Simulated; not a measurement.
# Calculated records

```
Simulated STM of Mo(100)-(2x1) missing row
1.0
     6.30000    0.00000    0.00000
     0.00000    3.15000    0.00000
     0.00000    0.00000   23.30000
Mo
9
Direct
  0.00000 0.00000 0.36481
  0.50000 0.00000 0.36481
  0.25000 0.50000 0.43240
  0.75000 0.50000 0.43240
  0.00000 0.00000 0.49972
  0.50000 0.00000 0.50137
  0.24455 0.50000 0.56740
  0.75545 0.50000 0.56740
  0.00000 0.00000 0.62430
# method: plane-wave DFT, PBE, built-in PAW; Tersoff-Hamann images (and 1 further level or step)
# program: unnamed code
# settings of one run: cutoff 420 eV, 10×20×1 k-mesh, Fermi-Dirac occupations, smearing width 0.05 eV, surface Mo(100)-(2x1) missing row, biases (-0.05, -0.4, -1.2, 0.05, 0.4, 1.2) V, heights (3.5) Å
# cost: 4 runs, 10 min in all on 4 threads of Arm Neoverse V2, shared host (the runs of this entry)
# notes: The program’s warnings: xc potential rough in thin density. Windows of 0.1 eV or less hold few states of the mesh, so their images are sensitive to sampling. The in-plane cell was held at the value typed in, not relaxed. Spin-orbit coupling is left out, which matters for the bands of elements this heavy.
# work function: 3.73 eV
# filled states, sample bias -0.05 V, setpoint the mean density at 3.5 Å: corrugation 0.62 Å, highest 1.6 Å off the nearest upper atom (Mo)
# filled states, sample bias -0.4 V, setpoint the mean density at 3.5 Å: corrugation 0.88 Å, highest 1.6 Å off the nearest upper atom (Mo)
# filled states, sample bias -1.2 V, setpoint the mean density at 3.5 Å: corrugation 1.0 Å, highest 1.6 Å off the nearest upper atom (Mo)
# empty states, sample bias +0.05 V, setpoint the mean density at 3.5 Å: corrugation 0.67 Å, highest 1.6 Å off the nearest upper atom (Mo)
# empty states, sample bias +0.4 V, setpoint the mean density at 3.5 Å: corrugation 0.65 Å, highest 1.6 Å off the nearest upper atom (Mo)
# empty states, sample bias +1.2 V, setpoint the mean density at 3.5 Å: corrugation 1.4 Å, highest over Mo
```

[Logs are printed without paths, hosts, clocks, repeated set-up lines and the standing remarks that a program may print on its own settings, such as how far it seeks lower states.]

[Hosts, paths, dates, database ids (printed as entryN), source tags and the programs' standing remarks are cut or masked in the printed files.]
